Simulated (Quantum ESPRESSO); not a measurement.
# Al2O3(0001), one Al layer on each face: a series in the number of units, part 11 of 13

Aim: how the results for Al2O3(0001), one Al layer on each face change with the number of units.

Quantum ESPRESSO 7.5; plane-wave DFT, PBE, GBRV ultrasoft pseudopotentials.

So far. Step 17 (Relaxing the ions, 4 units): The relaxation lowers the energy by 244 meV an atom. Step 21 (Relaxation with pw.x, 5 units): The relaxation lowers the energy by 195 meV an atom.

**22. Self-consistent run, 5 units**

Contents of m3.f0.in:

```
&control
  prefix = 'm3.f0'
  outdir = './out'
  pseudo_dir = './pseudo'
  calculation = 'scf'
  tprnfor = .true.
  tefield = .true.
  dipfield = .true.
/
&system
  ibrav = 0
  nat = 25
  ntyp = 2
  ecutwfc = 40
  ecutrho = 200
  occupations = 'fixed'
  edir = 3
  emaxpos = 0.97
  eopreg = 0.04
  eamp = 0.0
  nbnd = 64
/
&electrons
  conv_thr = 1e-09
  mixing_beta = 0.4
  electron_maxstep = 120
  mixing_mode = 'plain'
/
ATOMIC_SPECIES
  Al  26.9815  al_pbe_v1.uspp.F.UPF
  O   15.9990  o_pbe_v1.2.uspp.F.UPF
CELL_PARAMETERS angstrom
  4.81477010500000 0.00000000000000 0.00000000000000
  -2.40738505250000 4.16971322504447 0.00000000000000
  0.00000000000000 0.00000000000000 26.48155708475239
ATOMIC_POSITIONS crystal
  Al  0.333333333300 0.666666666700 0.330403329700
  O   0.343163047600 0.317922409100 0.334557237700
  O   0.682077590900 0.025240638400 0.334557237700
  O   0.974759361600 0.656836952400 0.334557237700
  Al  0.000000000000 0.000000000000 0.367906759500
  Al  0.666666666700 0.333333333300 0.378057732800
  O   0.310542776600 -0.000981920200 0.416604826100
  O   0.000981920200 0.311524696800 0.416604826100
  O   0.688475303200 0.689457223400 0.416604826100
  Al  0.333333333300 0.666666666700 0.449965413500
  Al  0.000000000000 0.000000000000 0.467815428100
  O   0.026570669100 0.666666666700 0.500000000000
  O   0.333333333300 0.359904002500 0.500000000000
  O   0.640095997500 0.973429330900 0.500000000000
  Al  0.666666666700 0.333333333300 0.532184571900
  Al  0.333333333300 0.666666666700 0.550034586500
  O   0.978191363500 0.334315253500 0.583395173900
  O   0.665684746500 0.643876109900 0.583395173900
  O   0.356123890100 0.021808636500 0.583395173900
  Al  0.000000000000 0.000000000000 0.621942267200
  Al  0.666666666700 0.333333333300 0.632093240500
  O   0.691907305100 0.015410924200 0.665442762300
  O   -0.015410924200 0.676496380900 0.665442762300
  O   0.323503619100 0.308092694900 0.665442762300
  Al  0.333333333300 0.666666666700 0.669596670300
K_POINTS automatic
  6 6 1 0 0 0
```

On the command line:

```bash
$ OMP_NUM_THREADS=1 mpirun -n 8 pw.x -nk 2 -in m3.f0.in > m3.f0.out
```

What it wrote:

```text
[banner, memory and clock lines left out]
Program PWSCF v.7.5 starts
[...]
number of electrons       =       120.00
     number of Kohn-Sham states=           64
     kinetic-energy cutoff     =      40.0000  Ry
     charge density cutoff     =     200.0000  Ry
[...]
number of k points=    20
[...]
Dense  grid:   171507 G-vectors     FFT dimensions: (  45,  45, 225)
[...]
negative rho (up, down):  5.355E-04 0.000E+00
[...]
Starting wfcs are  100 randomized atomic wfcs
[...]
negative rho (up, down):  6.146E-04 0.000E+00
[...]
estimated scf accuracy    <       5.96451052 Ry
[...]
negative rho (up, down):  7.822E-04 0.000E+00
[...]
estimated scf accuracy    <       0.19479829 Ry
[...]
negative rho (up, down):  1.152E-03 0.000E+00
[...]
estimated scf accuracy    <       0.07912515 Ry
[...]
negative rho (up, down):  1.251E-03 0.000E+00
[...]
estimated scf accuracy    <       0.01953861 Ry
[...]
negative rho (up, down):  1.244E-03 0.000E+00
[...]
estimated scf accuracy    <       0.00210098 Ry
[...]
negative rho (up, down):  1.249E-03 0.000E+00
[...]
estimated scf accuracy    <       0.00153715 Ry
[...]
negative rho (up, down):  1.263E-03 0.000E+00
[...]
estimated scf accuracy    <       0.00008054 Ry
[...]
negative rho (up, down):  1.269E-03 0.000E+00
[...]
estimated scf accuracy    <       0.00002888 Ry
[...]
negative rho (up, down):  1.273E-03 0.000E+00
[...]
estimated scf accuracy    <       0.00000196 Ry
[...]
negative rho (up, down):  1.274E-03 0.000E+00
[...]
estimated scf accuracy    <       0.00000004 Ry
[...]
negative rho (up, down):  1.276E-03 0.000E+00
[...]
Total length         48.0412 bohr
[...]
estimated scf accuracy    <       0.00000001 Ry
[...]
negative rho (up, down):  1.278E-03 0.000E+00
[...]
Computed dipole along edir(3) :
        Dipole                0.0000 Ry au,          0.0000 Debye
        Dipole field          0.0000 Ry au,
        Potential amp.       -0.0000 Ry
        Total length         48.0412 bohr
[...]
highest occupied, lowest unoccupied level (ev):    -0.8247    3.8495
!    total energy              =    -554.56162367 Ry
     estimated scf accuracy    <          3.6E-10 Ry
[...]
one-electron contribution =   -7530.30654184 Ry
     hartree contribution      =    3816.80822775 Ry
     xc contribution           =    -155.79235270 Ry
     ewald contribution        =    3314.72904312 Ry
     electric field correction =       0.00000000 Ry
     convergence has been achieved in  12 iterations
     negative rho (up, down):  1.278E-03 0.000E+00
[...]
Total force =     0.000105     Total SCF correction =     0.000017
[...]
```

The job ended after 3 min (8 MPI ranks of Arm Neoverse N1, shared host; peak memory 1.3 GiB).

This step gave:

* dipole along the normal: 0 e·Å
* conduction bottom, on the run's zero: 3.849 eV
* gap by band count: 4.674 eV

**23. SCF with pw.x, 5 units: field 0.1 V/Å**

m3.f1.in is the input of step 22 with these lines changed:

```diff
@@ -1,3 +1,3 @@
 &control
-  prefix = 'm3.f0'
+  prefix = 'm3.f1'
   outdir = './out'
@@ -19,3 +19,3 @@
   eopreg = 0.04
-  eamp = 0.0
+  eamp = 0.00194469
   nbnd = 64
@@ -27,2 +27,3 @@
   mixing_mode = 'plain'
+  startingpot = 'file'
 /
```

On the command line:

```bash
$ cp -r out/m3.f0.save out/m3.f1.save
$ OMP_NUM_THREADS=1 mpirun -n 8 pw.x -nk 2 -in m3.f1.in > m3.f1.out
```

What it wrote:

```text
[banner, memory and clock lines left out]
Program PWSCF v.7.5 starts
[...]
number of electrons       =       120.00
     number of Kohn-Sham states=           64
     kinetic-energy cutoff     =      40.0000  Ry
     charge density cutoff     =     200.0000  Ry
[...]
number of k points=    20
[...]
Dense  grid:   171507 G-vectors     FFT dimensions: (  45,  45, 225)
[...]
The initial density is read from file :
[...]
negative rho (up, down):  1.278E-03 0.000E+00
[...]
Starting wfcs are  100 randomized atomic wfcs
[...]
negative rho (up, down):  1.277E-03 0.000E+00
[...]
estimated scf accuracy    <       0.00272420 Ry
[...]
negative rho (up, down):  1.278E-03 0.000E+00
[...]
estimated scf accuracy    <       0.00031888 Ry
[...]
negative rho (up, down):  1.278E-03 0.000E+00
[...]
estimated scf accuracy    <       0.00000997 Ry
[...]
negative rho (up, down):  1.278E-03 0.000E+00
[...]
estimated scf accuracy    <       0.00000169 Ry
[...]
negative rho (up, down):  1.278E-03 0.000E+00
[...]
estimated scf accuracy    <       0.00000009 Ry
[...]
negative rho (up, down):  1.278E-03 0.000E+00
[...]
estimated scf accuracy    <       0.00000008 Ry
[...]
negative rho (up, down):  1.278E-03 0.000E+00
[...]
estimated scf accuracy    <          6.6E-09 Ry
[...]
negative rho (up, down):  1.278E-03 0.000E+00
[...]
Computed dipole along edir(3) :
        Dipole                0.1716 Ry au,          0.4362 Debye
        Dipole field          0.0006 Ry au,
        E field amplitude [Ha a.u.]:  1.9447E-03
        Potential amp.        0.1291 Ry
        Total length         48.0412 bohr
[...]
highest occupied, lowest unoccupied level (ev):    -0.7452    3.7318
!    total energy              =    -554.56195712 Ry
     estimated scf accuracy    <          8.1E-10 Ry
[...]
one-electron contribution =   -7530.30319104 Ry
     hartree contribution      =    3816.80507039 Ry
     xc contribution           =    -155.79231524 Ry
     ewald contribution        =    3314.72904312 Ry
     electric field correction =      -0.00056435 Ry
     convergence has been achieved in   8 iterations
     negative rho (up, down):  1.278E-03 0.000E+00
[...]
Total force =     0.013474     Total SCF correction =     0.000106
[...]
```

Run time: 2.3 min. Hardware: 8 MPI ranks; peak memory 1.2 GiB.

This step gave:

| Property | Result |
| --- | --- |
| free energy | -7545.1998 eV |
| dipole along the normal | 0.09081 e·Å |
| valence top, on the run's zero | -0.7452 eV |
| conduction bottom, on the run's zero | 3.732 eV |
| gap by band count | 4.477 eV |

**24. Relaxing the ions, 5 units: field 0.1 V/Å**

m3.r1.in is the input of step 23 with these lines changed:

```diff
@@ -1,9 +1,11 @@
 &control
-  prefix = 'm3.f1'
+  prefix = 'm3.r1'
   outdir = './out'
   pseudo_dir = './pseudo'
-  calculation = 'scf'
-  tprnfor = .true.
+  nstep = 90
+  forc_conv_thr = 6e-05
+  calculation = 'relax'
   tefield = .true.
   dipfield = .true.
+  etot_conv_thr = 1e-07
 /
@@ -20,10 +22,9 @@
   eamp = 0.00194469
-  nbnd = 64
 /
 &electrons
-  conv_thr = 1e-09
+  conv_thr = 1e-10
   mixing_beta = 0.4
   electron_maxstep = 120
-  mixing_mode = 'plain'
-  startingpot = 'file'
+/
+&ions
 /
```

On the command line:

```bash
$ OMP_NUM_THREADS=1 mpirun -n 8 pw.x -nk 2 -in m3.r1.in > m3.r1.out
```

What it wrote:

```text
[banner, memory and clock lines left out]
Program PWSCF v.7.5 starts
[...]
number of electrons       =       120.00
     number of Kohn-Sham states=           60
     kinetic-energy cutoff     =      40.0000  Ry
     charge density cutoff     =     200.0000  Ry
[...]
number of k points=    20
[...]
Dense  grid:   171507 G-vectors     FFT dimensions: (  45,  45, 225)
[...]
negative rho (up, down):  5.355E-04 0.000E+00
[...]
Starting wfcs are  100 randomized atomic wfcs
[...]
negative rho (up, down):  6.125E-04 0.000E+00
[...]
estimated scf accuracy    <       5.98315590 Ry
[...]
negative rho (up, down):  7.818E-04 0.000E+00
[...]
estimated scf accuracy    <       0.20070925 Ry
[...]
negative rho (up, down):  1.094E-03 0.000E+00
[...]
estimated scf accuracy    <       0.08204636 Ry
[...]
negative rho (up, down):  1.275E-03 0.000E+00
[...]
estimated scf accuracy    <       0.01908975 Ry
[...]
negative rho (up, down):  1.269E-03 0.000E+00
[...]
estimated scf accuracy    <       0.00182249 Ry
[...]
negative rho (up, down):  1.259E-03 0.000E+00
[...]
estimated scf accuracy    <       0.00183815 Ry
[...]
negative rho (up, down):  1.264E-03 0.000E+00
[...]
estimated scf accuracy    <       0.00009452 Ry
[...]
negative rho (up, down):  1.268E-03 0.000E+00
[...]
estimated scf accuracy    <       0.00000071 Ry
[...]
negative rho (up, down):  1.272E-03 0.000E+00
[...]
estimated scf accuracy    <       0.00000460 Ry
[...]
negative rho (up, down):  1.274E-03 0.000E+00
[...]
estimated scf accuracy    <       0.00000060 Ry
[...]
negative rho (up, down):  1.276E-03 0.000E+00
[...]
estimated scf accuracy    <          6.5E-09 Ry
[...]
negative rho (up, down):  1.276E-03 0.000E+00
[...]
estimated scf accuracy    <          3.2E-09 Ry
[...]
negative rho (up, down):  1.277E-03 0.000E+00
[...]
estimated scf accuracy    <          9.0E-10 Ry
[...]
negative rho (up, down):  1.278E-03 0.000E+00
[...]
highest occupied level (ev):    -0.7453
!    total energy              =    -554.56195712 Ry
     estimated scf accuracy    <          7.9E-11 Ry
[...]
one-electron contribution =   -7530.30347090 Ry
     hartree contribution      =    3816.80537317 Ry
     xc contribution           =    -155.79233858 Ry
     ewald contribution        =    3314.72904312 Ry
     electric field correction =      -0.00056394 Ry
     convergence has been achieved in  14 iterations
     negative rho (up, down):  1.278E-03 0.000E+00
[...]
Total force =     0.013465     Total SCF correction =     0.000012
[...]
negative rho (up, down):  1.277E-03 0.000E+00
[...]
negative rho (up, down):  1.277E-03 0.000E+00
[...]
estimated scf accuracy    <       0.00017363 Ry
[...]
negative rho (up, down):  1.278E-03 0.000E+00
[...]
estimated scf accuracy    <       0.00000993 Ry
[...]
negative rho (up, down):  1.278E-03 0.000E+00
[...]
estimated scf accuracy    <       0.00000145 Ry
[...]
negative rho (up, down):  1.278E-03 0.000E+00
[...]
estimated scf accuracy    <       0.00000030 Ry
[...]
negative rho (up, down):  1.278E-03 0.000E+00
[...]
estimated scf accuracy    <       0.00000010 Ry
[...]
negative rho (up, down):  1.278E-03 0.000E+00
[...]
estimated scf accuracy    <          6.8E-09 Ry
[...]
negative rho (up, down):  1.278E-03 0.000E+00
[...]
estimated scf accuracy    <          1.4E-09 Ry
[...]
negative rho (up, down):  1.278E-03 0.000E+00
[...]
estimated scf accuracy    <          2.9E-10 Ry
[...]
negative rho (up, down):  1.278E-03 0.000E+00
[...]
highest occupied level (ev):    -0.8030
!    total energy              =    -554.56205066 Ry
     estimated scf accuracy    <          7.6E-11 Ry
[...]
one-electron contribution =   -7530.30278124 Ry
     hartree contribution      =    3816.80607787 Ry
     xc contribution           =    -155.79237960 Ry
     ewald contribution        =    3314.72771405 Ry
     electric field correction =      -0.00068173 Ry
     convergence has been achieved in   9 iterations
     negative rho (up, down):  1.278E-03 0.000E+00
[...]
Total force =     0.003436     Total SCF correction =     0.000039
[...]
negative rho (up, down):  1.278E-03 0.000E+00
[...]
negative rho (up, down):  1.278E-03 0.000E+00
[...]
estimated scf accuracy    <       0.00000219 Ry
[...]
negative rho (up, down):  1.278E-03 0.000E+00
[...]
estimated scf accuracy    <       0.00000024 Ry
[...]
negative rho (up, down):  1.278E-03 0.000E+00
[...]
estimated scf accuracy    <       0.00000004 Ry
[...]
negative rho (up, down):  1.278E-03 0.000E+00
[...]
estimated scf accuracy    <          8.3E-09 Ry
[...]
negative rho (up, down):  1.278E-03 0.000E+00
[...]
estimated scf accuracy    <          1.7E-09 Ry
[...]
negative rho (up, down):  1.278E-03 0.000E+00
[...]
estimated scf accuracy    <          2.5E-10 Ry
[...]
negative rho (up, down):  1.278E-03 0.000E+00
[...]
highest occupied level (ev):    -0.8041
!    total energy              =    -554.56206200 Ry
     estimated scf accuracy    <          3.2E-11 Ry
[...]
one-electron contribution =   -7530.29739962 Ry
     hartree contribution      =    3816.80375284 Ry
     xc contribution           =    -155.79235010 Ry
     ewald contribution        =    3314.72462764 Ry
     electric field correction =      -0.00069275 Ry
     convergence has been achieved in   7 iterations
     negative rho (up, down):  1.278E-03 0.000E+00
[...]
Total force =     0.002927     Total SCF correction =     0.000017
[...]
WARNING: bfgs curvature condition failed, Theta= 0.998
[...]
negative rho (up, down):  1.277E-03 0.000E+00
[...]
negative rho (up, down):  1.278E-03 0.000E+00
[...]
estimated scf accuracy    <       0.00000146 Ry
[...]
negative rho (up, down):  1.278E-03 0.000E+00
[...]
estimated scf accuracy    <       0.00000019 Ry
[...]
negative rho (up, down):  1.278E-03 0.000E+00
[...]
estimated scf accuracy    <       0.00000004 Ry
[...]
negative rho (up, down):  1.278E-03 0.000E+00
[...]
estimated scf accuracy    <          6.3E-09 Ry
[...]
negative rho (up, down):  1.278E-03 0.000E+00
[...]
estimated scf accuracy    <          9.5E-10 Ry
[...]
negative rho (up, down):  1.278E-03 0.000E+00
[...]
estimated scf accuracy    <          4.8E-11 Ry
[...]
negative rho (up, down):  1.278E-03 0.000E+00
[...]
highest occupied level (ev):    -0.8066
!    total energy              =    -554.56210283 Ry
     estimated scf accuracy    <          1.2E-12 Ry
[...]
one-electron contribution =   -7530.23876242 Ry
     hartree contribution      =    3816.77716206 Ry
     xc contribution           =    -155.79211655 Ry
     ewald contribution        =    3314.69236236 Ry
     electric field correction =      -0.00074828 Ry
     convergence has been achieved in   7 iterations
     negative rho (up, down):  1.277E-03 0.000E+00
[...]
Total force =     0.000934     Total SCF correction =     0.000003
[...]
negative rho (up, down):  1.277E-03 0.000E+00
[...]
negative rho (up, down):  1.277E-03 0.000E+00
[...]
estimated scf accuracy    <       0.00000111 Ry
[...]
negative rho (up, down):  1.277E-03 0.000E+00
[...]
estimated scf accuracy    <       0.00000015 Ry
[...]
negative rho (up, down):  1.277E-03 0.000E+00
[...]
estimated scf accuracy    <       0.00000002 Ry
[...]
negative rho (up, down):  1.277E-03 0.000E+00
[...]
estimated scf accuracy    <          2.1E-09 Ry
[...]
negative rho (up, down):  1.277E-03 0.000E+00
[...]
estimated scf accuracy    <          2.9E-10 Ry
[...]
negative rho (up, down):  1.277E-03 0.000E+00
[...]
estimated scf accuracy    <          3.0E-11 Ry
[...]
negative rho (up, down):  1.277E-03 0.000E+00
[...]
Computed dipole along edir(3) :
        Dipole                0.2480 Ry au,          0.6303 Debye
        Dipole field          0.0009 Ry au,
        E field amplitude [Ha a.u.]:  1.9447E-03
        Potential amp.        0.1034 Ry
        Total length         48.0412 bohr
[...]
```

It took 22 min on 8 MPI ranks; peak memory 1.3 GiB; 2.9 h of CPU time.

Relaxation path:

| step | energy less that of the first step (eV) | largest force (eV/Å) |
| --- | --- | --- |
| 1 | 0.0000 | 0.0922 |
| 2 | -0.0013 | 0.0504 |
| 3 | -0.0014 | 0.0433 |
| 4 | -0.0016 | 0.0371 |
| 5 | -0.0017 | 0.0283 |
| 6 | -0.0019 | 0.0159 |
| 7 | -0.0020 | 0.0096 |
| 8 | -0.0020 | 0.0082 |
| 9 | -0.0020 | 0.0039 |
| 10 | -0.0020 | 0.0035 |
| 11 | -0.0020 | 0.0021 |
| 12 | -0.0020 | 0.0010 |

The atoms that moved most (Å):

| atom | dx | dy | dz | length |
| --- | --- | --- | --- | --- |
| Al1 | 0.000 | 0.000 | 0.014 | 0.014 |
| Al25 | 0.000 | 0.000 | 0.014 | 0.014 |

The relaxed structure:

```cif
data_structure
_symmetry_space_group_name_H-M 'P 1'
_symmetry_Int_Tables_number 1
_cell_length_a 4.8148
_cell_length_b 4.8148
_cell_length_c 26.4816
_cell_angle_alpha 90.000
_cell_angle_beta 90.000
_cell_angle_gamma 120.000
_cell_volume 531.65
loop_
_atom_site_label
_atom_site_type_symbol
_atom_site_fract_x
_atom_site_fract_y
_atom_site_fract_z
_atom_site_occupancy
Al1 Al 0.33333 0.66667 0.33092 1
O2 O 0.34317 0.31775 0.33450 1
O3 O 0.68225 0.02542 0.33450 1
O4 O 0.97458 0.65683 0.33450 1
Al5 Al 0.00000 0.00000 0.36787 1
Al6 Al 0.66667 0.33333 0.37801 1
O7 O 0.31055 0.99873 0.41651 1
O8 O 0.00127 0.31182 0.41651 1
O9 O 0.68818 0.68945 0.41651 1
Al10 Al 0.33333 0.66667 0.45006 1
Al11 Al 0.00000 0.00000 0.46782 1
O12 O 0.02656 0.66665 0.49993 1
O13 O 0.33335 0.35991 0.49993 1
O14 O 0.64009 0.97344 0.49993 1
Al15 Al 0.66667 0.33333 0.53220 1
Al16 Al 0.33333 0.66667 0.55013 1
O17 O 0.97792 0.33404 0.58331 1
O18 O 0.66596 0.64388 0.58331 1
O19 O 0.35612 0.02208 0.58331 1
Al20 Al 0.00000 0.00000 0.62190 1
Al21 Al 0.66667 0.33333 0.63206 1
O22 O 0.69172 0.01523 0.66539 1
O23 O 0.98477 0.67649 0.66539 1
O24 O 0.32351 0.30828 0.66539 1
Al25 Al 0.33333 0.66667 0.67011 1
```

This step gave:

- free energy: -7545.2018 eV
- dipole along the normal: 0.1308 e·Å
- valence top, on the run's zero: -0.8065 eV

(Continued in part 12 of 13.)

[Logs are printed without paths, hosts, clocks, repeated set-up lines and the standing remarks that a program may print on its own settings, such as how far it seeks lower states.]

[Hosts, paths, dates, database ids (printed as entryN), source tags and the programs' standing remarks are cut or masked in the printed files.]

[Maps of the electrostatic potential energy from the unnamed code leave out the sawtooth potential of an applied field or a dipole correction, so their vacuum need not be flat; planar profiles and work functions include it.]
